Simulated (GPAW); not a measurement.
# rock-salt (TiN)₁₋ₓ(TiC)ₓ at x = 0.5: the Ti K absorption edge, part 2 of 3

Aim: the Ti K edge in rock-salt (TiN)₁₋ₓ(TiC)ₓ at x = 0.5, one member of a composition series.

GPAW 26.7.0; X-ray absorption from dipole matrix elements to empty bands, plane-wave PAW LDA.

So far. Step 3 (The field without a hole): The mesh shows no gap, so the system is treated as a metal and the core electron is put at the Fermi level (neutral cell).

## 5. Spectrum with XCH, Ti atom 1

The holes are 6.1 Å apart. In GPAW the data set carries the hole's charge, so charge=0 means a charged cell and charge=-1 a neutral one. The excited electron is kept in the cell, where it fills the lowest empty states and screens the hole. After the field has converged, empty bands are computed with the density fixed and the dipole matrix elements are summed.

The absorber has 3 C at 2.14 Å and 3 N at 2.14 Å (octahedral).

Input file xas.py:

```python
import numpy as np
from ase import Atoms
from ase.parallel import parprint, paropen
from gpaw import GPAW, PW, FermiDirac, Mixer, MixerDif, setup_paths
from gpaw.test import gen
setup_paths.insert(0, '.')
gen('Ti', name='fch1s', xcname='LDA', corehole=(1, 0, 1), write_xml=True)
from gpaw.mpi import world
world.barrier()

atoms = Atoms('TiCTiCTiCTiNTiCTiNTiNTiN',
    cell=[[0, 4.284, 4.284],
     [4.284, 0, 4.284],
     [4.284, 4.284, 0]],
    scaled_positions=[[0.9983196, 0.0008092, 0.0014806],
     [0.7494623, 0.2502654, 0.2510039],
     [0.9991693, 0.0018112, 0.500575],
     [0.749416, 0.2502006, 0.7508558],
     [0.998853, 0.4995792, 0.0022434],
     [0.7495167, 0.7503741, 0.2506277],
     [0.9986559, 0.5002009, 0.5002674],
     [0.7494984, 0.7503608, 0.7508232],
     [0.5002203, 0.0002671, 0.0013849],
     [0.2494663, 0.2503439, 0.2507593],
     [0.4998969, 0.0010299, 0.4993659],
     [0.249522, 0.2503943, 0.7507781],
     [0.4998275, 0.4985305, 0.0012247],
     [0.249493, 0.7502767, 0.2509708],
     [0.50083, 0.4996907, 0.5004204],
     [0.2493748, 0.7502753, 0.7509059]],
    pbc=True)
atoms.calc = calc = GPAW(legacy_gpaw=True, mode=PW(500, force_complex_dtype=True), xc='LDA', setups={0: 'fch1s'},
    kpts={'size': (5, 5, 5), 'gamma': True}, occupations=FermiDirac(0.1),
    charge=-1, mixer=Mixer(0.1, 5, 50), maxiter=150,
    convergence={'density': 0.0001, 'eigenstates': 1e-6}, txt='scf.txt')
energy = atoms.get_potential_energy() + calc.get_reference_energy()
ef = calc.get_fermi_level()
out = dict(energy=energy, fermi=ef, forces=atoms.get_forces().tolist())
parprint(f'all-electron energy {energy:.4f} eV, Fermi level {ef:.4f} eV')
ev = np.array([[calc.get_eigenvalues(k, s) for k in range(len(calc.get_ibz_k_points()))] for s in range(calc.get_number_of_spins())])
out['homo'], out['lumo'], out['counts'] = ev[ev < ef].max(), ev[ev > ef].min(), sorted(set((ev < ef).sum((0, 2)).tolist()))
out['filled'] = (ev[:, 0] < ef).sum(1).tolist()

from ase.units import Ha
from gpaw.xas import dipole_matrix_elements
nb = int(calc.get_number_of_electrons() / 2) + 122
top, nb = nb, nb + 8 + nb // 12
nscf = calc.fixed_density(kpts={'size': (6, 6, 6), 'gamma': True}, nbands=nb,
    convergence={'bands': top, 'eigenstates': 5e-3}, maxiter=60, txt='nscf.txt')
cell = atoms.cell.array
ops = [cell.T @ U.T @ np.linalg.inv(cell.T) for U in nscf.wfs.kd.symmetry.op_scc]
E = np.arange(-6, 30, 0.1)
fwhm = np.interp(E, [4, 25], [0.94, 3.5])
Y, X, zero, highest = 0, 0, 1e9, 1e9
for spin in range(nscf.get_number_of_spins()):
    wfs = nscf.wfs
    mine = wfs.bd.get_slice()  # this rank's bands
    A = dipole_matrix_elements(wfs.setups[0])
    eps = np.zeros((wfs.kd.nibzkpts, nb))
    d = np.zeros((3, A.shape[1], wfs.kd.nibzkpts, nb), complex)
    for kpt in wfs.kpt_u:
        if kpt.s == spin and 0 in kpt.P_ani:
            eps[kpt.k, mine] = kpt.eps_n * Ha
            d[:, :, kpt.k, mine] = (kpt.weight * wfs.nspins / 2) ** 0.5 * np.inner(A, kpt.P_ani[0])
    world.sum(eps)
    world.sum(d)
    T = np.einsum('amkn,bmkn->abkn', d, d.conj()).real
    T = sum(np.einsum('ai,ijkn,bj->abkn', R, T, R) for R in ops) / len(ops)
    empty = eps > ef
    zero, highest = min(zero, eps[empty].min()), min(highest, eps[:, top - 1].min())
    lines = [(eps, T, empty)] if spin == 0 else lines + [(eps, T, empty)]
for eps, T, empty in lines:
    f = np.einsum('aakn->akn', T).reshape(3, -1)
    x = eps.ravel() - zero
    w = np.interp(x, E, fwhm) / 2.35482
    g = np.exp(-0.5 * ((E[:, None] - x) / w) ** 2) / (w * (2 * np.pi) ** 0.5)
    Y = Y + (f * empty.ravel()) @ g.T
    X = X + (f * ~empty.ravel()) @ g.T
out.update(E=E.round(2).tolist(), xas=Y.tolist(), xes=X.tolist(), zero=zero, valid=highest - zero, nk=len(eps), nb=nb)
for i in range(0, len(E), 10):
    parprint(f'{E[i]:7.2f}', *(f'{v:10.3e}' for v in Y[:, i]))
import json
with paropen('out.json', 'w') as f:
    json.dump(out, f)
```

The run is started by

```console
$ OMP_NUM_THREADS=1 mpirun -n 4 gpaw python xas.py
```

Numbers of over 12 decimals in the logs are rounded to 6 here.

The program printed:

```text
Input parameters:
  charge: -1
  convergence: {density: 0.0001,
                eigenstates: 1e-06}
  kpts: {gamma: True,
         size: (5, 5, 5)}
  maxiter: 150
  mixer: {backend: pulay,
          beta: 0.1,
          method: separate,
          nmaxold: 5,
          weight: 50}
  mode: {ecut: 500.0,
         force_complex_dtype: True,
         name: pw}
  occupations: {fixmagmom: False,
                name: fermi-dirac,
                width: 0.1}
  setups: {0: fch1s}

Initialize ...

[... PAW data sets ...]

Reference energy: -190367.961058  # eV

Spin-paired calculation

[... convergence settings ...]
Symmetries present (total): 1
  [... symmetry matrices ...]

125 k-points: 5 x 5 x 5 Monkhorst-Pack grid
63 k-points in the irreducible part of the Brillouin zone
       k-points in crystal coordinates                weights
   0:     0.00000000    0.00000000    0.00000000          1/125
   1:     0.00000000    0.00000000    0.20000000          2/125
   2:     0.00000000    0.00000000    0.40000000          2/125
   3:     0.00000000    0.20000000   -0.40000000          2/125
   4:     0.00000000    0.20000000   -0.20000000          2/125
   5:     0.00000000    0.20000000    0.00000000          2/125
   6:     0.00000000    0.20000000    0.20000000          2/125
   7:     0.00000000    0.20000000    0.40000000          2/125
   8:     0.00000000    0.40000000   -0.40000000          2/125
   9:     0.00000000    0.40000000   -0.20000000          2/125
          ...
  62:     0.40000000    0.40000000    0.40000000          2/125

Wave functions: Plane wave expansion
  Cutoff energy: 500.000 eV
  Number of coefficients (min, max): 3963, 4015
  Pulay-stress correction: 0.000000 eV/Ang^3 (de/decut=0.000000)
  Using FFTW library
  Wavefunction extrapolation:
    Improved wavefunction reuse through dual PAW basis

Occupation numbers: Fermi-Dirac:
  width: 0.1000  # eV

Eigensolver
   Davidson(niter=2)

Densities:
  Coarse grid: 32*32*32 grid
  Fine grid: 64*64*64 grid
  Total Charge: 0.000000

Density mixing:
  Method: separate
  Backend: pulay
  Linear mixing parameter: 0.1
  old densities: 5
  Width of damping distribution: 1.1
  Damping of long wavelength oscillations: 50

[... Hamiltonian set-up ...]
Number of atoms: 16
Number of atomic orbitals: 136
Number of bands in calculation: 84
Number of valence electrons: 133
Bands to converge: occupied

... initialized

Initializing position-dependent things.

Density initialized from atomic densities
Creating initial wave functions:
  84 bands from LCAO basis set

                    Ti    N
              Ti   C
               Ti   C
                   Ti
        Ti    C          N
             Ti   N
              Ti   N
       Ti    C

Atomic positions and initial magnetic moments

Positions:
   0 Ti     0.009810    4.283144    4.280268    ( 0.0000,  0.0000,  0.0000)
   1 C      2.147438    4.285997    4.282833    ( 0.0000,  0.0000,  0.0000)
   2 Ti     2.152222    6.424905    4.288200    ( 0.0000,  0.0000,  0.0000)
   3 C      4.288526    6.427164    4.282358    ( 0.0000,  0.0000,  0.0000)
   4 Ti     2.149808    4.288697    6.419284    ( 0.0000,  0.0000,  0.0000)
   5 C      4.288292    4.284619    6.425532    ( 0.0000,  0.0000,  0.0000)
   6 Ti     4.286006    6.421387    6.421103    ( 0.0000,  0.0000,  0.0000)
[...]
13 N      4.289344    2.143987    4.283013    ( 0.0000,  0.0000,  0.0000)
  14 Ti     4.284476    4.289357    4.286231    ( 0.0000,  0.0000,  0.0000)
  15 N      6.431060    4.285203    4.282501    ( 0.0000,  0.0000,  0.0000)

Unit cell:
           periodic     x           y           z      points  spacing
  1. axis:    yes    0.000000    4.284000    4.284000    32     0.1546
  2. axis:    yes    4.284000    0.000000    4.284000    32     0.1546
  3. axis:    yes    4.284000    4.284000    0.000000    32     0.1546

  Lengths:   6.058491   6.058491   6.058491
  Angles:   60.000000  60.000000  60.000000

Effective grid spacing dv^(1/3) = 0.1687

iter:   1  -202.068815
iter:   2  -177.673299   -0.11  -0.90
iter:   3  -172.201589   -0.29  -1.07
iter:   4  -169.806882   +0.17  -1.19
iter:   5  -170.828647   -0.32  -1.50
iter:   6  -172.641020   -0.58  -1.62
iter:   7  -171.004007   -0.87  -1.56
iter:   8  -171.712831   -0.90  -1.72
iter:   9  -170.507642   -1.52  -1.65
iter:  10  -170.071843   -2.28  -1.87
iter:  11  -169.887174   -1.83  -2.05
iter:  12  -169.894806   -2.37  -2.53
iter:  13  -169.912768c  -2.96  -2.57
iter:  14  -169.905195c  -3.41  -2.45
iter:  15  -169.896915c  -3.44  -2.53
iter:  16  -169.892747c  -3.12  -2.62
iter:  17  -169.891757c  -3.55  -2.87
iter:  18  -169.891566c  -3.47  -3.12
iter:  19  -169.891679c  -4.14  -3.53
iter:  20  -169.891680c  -4.62  -3.90
iter:  21  -169.891704c  -5.12  -3.98
iter:  22  -169.891681c  -5.62  -4.00c
iter:  23  -169.891685c  -5.96  -4.08c
iter:  24  -169.891678c  -6.04c -4.17c

Converged after 24 iterations.

Dipole moment: (-1.071640, -0.143619, 0.124411) |e|*Ang

Energy contributions relative to reference atoms: (reference = -190367.961058)

Kinetic:       +118.472306
Potential:     -128.174760
External:        +0.000000
XC:            -159.413062
Entropy (-ST):   -0.211367
Local:           -0.670478
SIC:             +0.000000
--------------------------
Free energy:   -169.997361
Extrapolated:  -169.891678

Showing only first 2 kpts
 Kpt  Band  Eigenvalues  Occupancy
  0    64     10.63530    1.94226
  0    65     10.67055    1.91885
  0    66     10.67278    1.91710
  0    67     10.69620    1.89635

  1    64      9.82779    1.99998
  1    65      9.86078    1.99997
  1    66      9.89308    1.99996
[...]
Fermi level: 10.98687

No gap
No difference between direct/indirect transitions

Forces in eV/Ang:
  0 Ti    0.42766   -0.44793   -0.44424
  1 C    -0.35706   -0.01891   -0.01143
  2 Ti   -0.06836    0.05128   -0.02380
  3 C     0.01707    0.35298    0.00044
  4 Ti   -0.05429   -0.00489    0.07503
  5 C     0.01998    0.00306    0.33851
  6 Ti    0.00623    0.07198    0.06580
[...]
13 N    -0.00030   -0.12245   -0.01104
 14 Ti   -0.13290    0.12731    0.13822
 15 N     0.11220   -0.00156   -0.00075
Scalar-relativistic atomic LDA calculation for Ti (Titanium, Z=22)
Core hole in 1s state (1s occupation: 1.0)
600 radial gridpoints.
|------------------------------------------------|
|------------------------------------------------|
[... the atom generator's iteration count ...]

Energy contributions:
-------------------------
Kinetic:     +672.671614
XC:           -34.028348
Potential:  -1307.172598
-------------------------
Total:       -668.529332

state      eigenvalue         ekin         rmax
-----------------------------------------------
1s^1.0 :  -187.828620   240.500426        0.045
2s^2.0 :   -22.002726    43.832967        0.262
2p^6.0 :   -18.989232    43.629197        0.209
3s^2.0 :    -2.983269     9.467322        0.829
3p^6.0 :    -2.108060     8.391345        0.840
3d^2.0 :    -0.666650     5.344221        0.850
4s^2.0 :    -0.460559     1.379460        2.509
4p^0.0 :    -0.300118     0.992184        2.957
-----------------------------------------------
(units: Bohr and Hartree)

Generating PAW setup
Kinetic energy of the core from tauc = 593.006444694578
Cutoffs:
rc(s)=2.400
rc(p)=2.000
rc(d)=2.000
rc(vbar)=1.800
rc(comp)=2.300
rc(nct)=2.400

Kinetic energy of the core states: 589.941539
Charge: 1.0
Core electrons: 9.0
Valence electrons: 12.0
Pseudo-core charge: 0.000000
Shape function alpha=1.890
Pseudo-electron charge 5.350237
state    eigenvalue         norm
--------------------------------
3s(2) :    -2.983269     0.223229
4s(2) :    -0.460559     1.020774
3p(6) :    -2.108060     0.336604
4p(0) :    -0.300118     0.967107
3d(2) :    -0.666650     0.421304
*d    :     0.333350
--------------------------------

Diagonalizing with gridspacing h=0.050

state   all-electron     PAW
-------------------------------
3s:      -2.983269    -2.983558
3p:      -2.108060    -2.108705
3d:      -0.666650    -0.667242
*f:                   -0.026873
-------------------------------
all-electron energy -190537.8527 eV, Fermi level 10.9869 eV
[...]
27.00  4.920e-07  4.923e-07  4.923e-07
  28.00  5.839e-07  5.843e-07  5.842e-07
  29.00  6.235e-07  6.239e-07  6.238e-07
```

Elapsed: 13 min, on 4 MPI ranks of Arm Neoverse V1, shared host; peak memory 1.1 GiB.

The Ti K spectrum, Ti atom 1, excited-electron core hole (neutral cell) (energy from the lowest empty level; intensity scaled to a mean of 1 over the first 20 eV):

| E (eV) | intensity |
| --- | --- |
| -2.0 | 0.00 |
| -1.4 | 0.00 |
| -0.8 | 0.00 |
| -0.2 | 0.02 |
| 0.4 | 0.05 |
| 1.0 | 0.06 |
| 1.6 | 0.10 |
| 2.2 | 0.18 |
| 2.8 | 0.26 |
| 3.4 | 0.22 |
| 4.0 | 0.35 |
| 4.6 | 0.55 |
| 5.2 | 0.53 |
| 5.8 | 0.38 |
| 6.4 | 0.16 |
| 7.0 | 0.12 |
| 7.6 | 0.25 |
| 8.2 | 0.45 |
| 8.8 | 0.65 |
| 9.4 | 0.78 |
| 10.0 | 0.83 |
| 10.6 | 0.86 |
| 11.2 | 0.93 |
| 11.8 | 1.07 |
| 12.4 | 1.31 |
| 13.0 | 1.58 |
| 13.6 | 1.72 |
| 14.2 | 1.73 |
| 14.8 | 1.75 |
| 15.4 | 1.86 |
| 16.0 | 2.08 |
| 16.6 | 2.31 |
| 17.2 | 2.43 |
| 17.8 | 2.33 |
| 18.4 | 2.04 |
| 19.0 | 1.69 |
| 19.6 | 1.41 |
| 20.2 | 1.23 |
| 20.8 | 1.12 |
| 21.4 | 1.04 |
| 22.0 | 0.96 |
| 22.6 | 0.89 |
| 23.2 | 0.84 |
| 23.8 | 0.80 |
| 24.4 | 0.79 |
| 25.0 | 0.80 |
| 25.6 | 0.84 |
| 26.2 | 0.93 |
| 26.8 | 1.05 |
| 27.4 | 1.19 |
| 28.0 | 1.30 |
| 28.6 | 1.37 |
| 29.2 | 1.39 |
| 29.8 | 1.37 |

Main maxima below 29 eV (height): 4.7 eV (0.56) and 17.2 eV (2.43). A K edge sees empty p states. The first eV above the zero hold little dipole weight, as the lowest empty bands are of d character; the main edge, of 4p character, rises through 0.6 near 9 eV above the zero.

The total-energy difference is 4970.32 eV. One term is added: -22.68 eV, since the hole is spin-paired here and a spin-polarised one costs that much less in the free atom (computed apart). The photon energy is then 4947.64 eV. The tabulated edge of the element is 4966 eV. The functional leaves an error in such absolute values: in the free atom LDA prices this hole 13.2 eV below PBE (computed apart), and PBE is itself good to a few eV.

## 6. Cell without a hole, the energy reference

The absorbing element, whose data set is made anew, changes for the next run, so it gets a reference energy of its own.

Input file scf.py:

```python
import numpy as np
from ase import Atoms
from ase.parallel import parprint, paropen
from gpaw import GPAW, PW, FermiDirac, Mixer, MixerDif, setup_paths
from gpaw.test import gen
setup_paths.insert(0, '.')
gen('N', name='nch1s', xcname='LDA', corehole=(1, 0, 0), write_xml=True)
from gpaw.mpi import world
world.barrier()

atoms = Atoms('TiCTiCTiCTiNTiCTiNTiNTiN',
    cell=[[0, 4.284, 4.284],
     [4.284, 0, 4.284],
     [4.284, 4.284, 0]],
    scaled_positions=[[0.9983196, 0.0008092, 0.0014806],
     [0.7494623, 0.2502654, 0.2510039],
     [0.9991693, 0.0018112, 0.500575],
     [0.749416, 0.2502006, 0.7508558],
     [0.998853, 0.4995792, 0.0022434],
     [0.7495167, 0.7503741, 0.2506277],
     [0.9986559, 0.5002009, 0.5002674],
     [0.7494984, 0.7503608, 0.7508232],
     [0.5002203, 0.0002671, 0.0013849],
     [0.2494663, 0.2503439, 0.2507593],
     [0.4998969, 0.0010299, 0.4993659],
     [0.249522, 0.2503943, 0.7507781],
     [0.4998275, 0.4985305, 0.0012247],
     [0.249493, 0.7502767, 0.2509708],
     [0.50083, 0.4996907, 0.5004204],
     [0.2493748, 0.7502753, 0.7509059]],
    pbc=True)
atoms.calc = calc = GPAW(legacy_gpaw=True, mode=PW(500, force_complex_dtype=True), xc='LDA', setups={7: 'nch1s'},
    kpts={'size': (5, 5, 5), 'gamma': True}, occupations=FermiDirac(0.1),
    charge=0, mixer=Mixer(0.1, 5, 50), maxiter=150,
    convergence={'density': 0.0001, 'eigenstates': 1e-6}, txt='scf.txt')
energy = atoms.get_potential_energy() + calc.get_reference_energy()
ef = calc.get_fermi_level()
out = dict(energy=energy, fermi=ef, forces=atoms.get_forces().tolist())
parprint(f'all-electron energy {energy:.4f} eV, Fermi level {ef:.4f} eV')
ev = np.array([[calc.get_eigenvalues(k, s) for k in range(len(calc.get_ibz_k_points()))] for s in range(calc.get_number_of_spins())])
out['homo'], out['lumo'], out['counts'] = ev[ev < ef].max(), ev[ev > ef].min(), sorted(set((ev < ef).sum((0, 2)).tolist()))
out['filled'] = (ev[:, 0] < ef).sum(1).tolist()
import json
with paropen('out.json', 'w') as f:
    json.dump(out, f)
```

The run is started by

```console
$ OMP_NUM_THREADS=1 mpirun -n 4 gpaw python scf.py
```

The program printed:

```text
Input parameters:
  convergence: {density: 0.0001,
                eigenstates: 1e-06}
  kpts: {gamma: True,
         size: (5, 5, 5)}
  maxiter: 150
  mixer: {backend: pulay,
          beta: 0.1,
          method: separate,
          nmaxold: 5,
          weight: 50}
  mode: {ecut: 500.0,
         force_complex_dtype: True,
         name: pw}
  occupations: {fixmagmom: False,
                name: fermi-dirac,
[...]
2s(2) :    -0.676924     1.071713
*s    :     0.323076
2p(3) :    -0.265967     0.952074
*p    :     0.734033
*d    :     0.000000
--------------------------------

Diagonalizing with gridspacing h=0.050

state   all-electron     PAW
-------------------------------
2s:      -0.676924    -0.677975
2p:      -0.265967    -0.268121
*d:                    0.048644
*f:                    0.076426
-------------------------------
all-electron energy -195508.1703 eV, Fermi level 11.0618 eV
[key lines of the parts left out:]
Converged after 20 iterations.
Dipole moment: (-1.077504, -0.149268, 0.121796) |e|*Ang
Free energy:   -157.953646
Fermi level: 11.06181
```

It took 3.9 min on 4 MPI ranks; peak memory 0.46 GiB; 15 min of CPU time.

Reference energy: -195508.170 eV with the cores included.

(Part 2 of 3 ends here.)

[Banner, clock and machine lines of the logs are left out without a mark of their own.]

[Logs are printed without paths, hosts, clocks, repeated set-up lines and the standing remarks that a program may print on its own settings, such as how far it seeks lower states.]

[Hosts, paths, dates, database ids (printed as entryN), source tags and the programs' standing remarks are cut or masked in the printed files.]

[Lists of maxima count a maximum above −3 eV only where it reaches 4 % of the highest in the window and stands out from its surroundings by 2 % of it (1.5 % where it reaches 55 %); shoulders and weaker maxima are passed over, and of the rest the first, up to two pre-edge ones and the few strongest are named.]
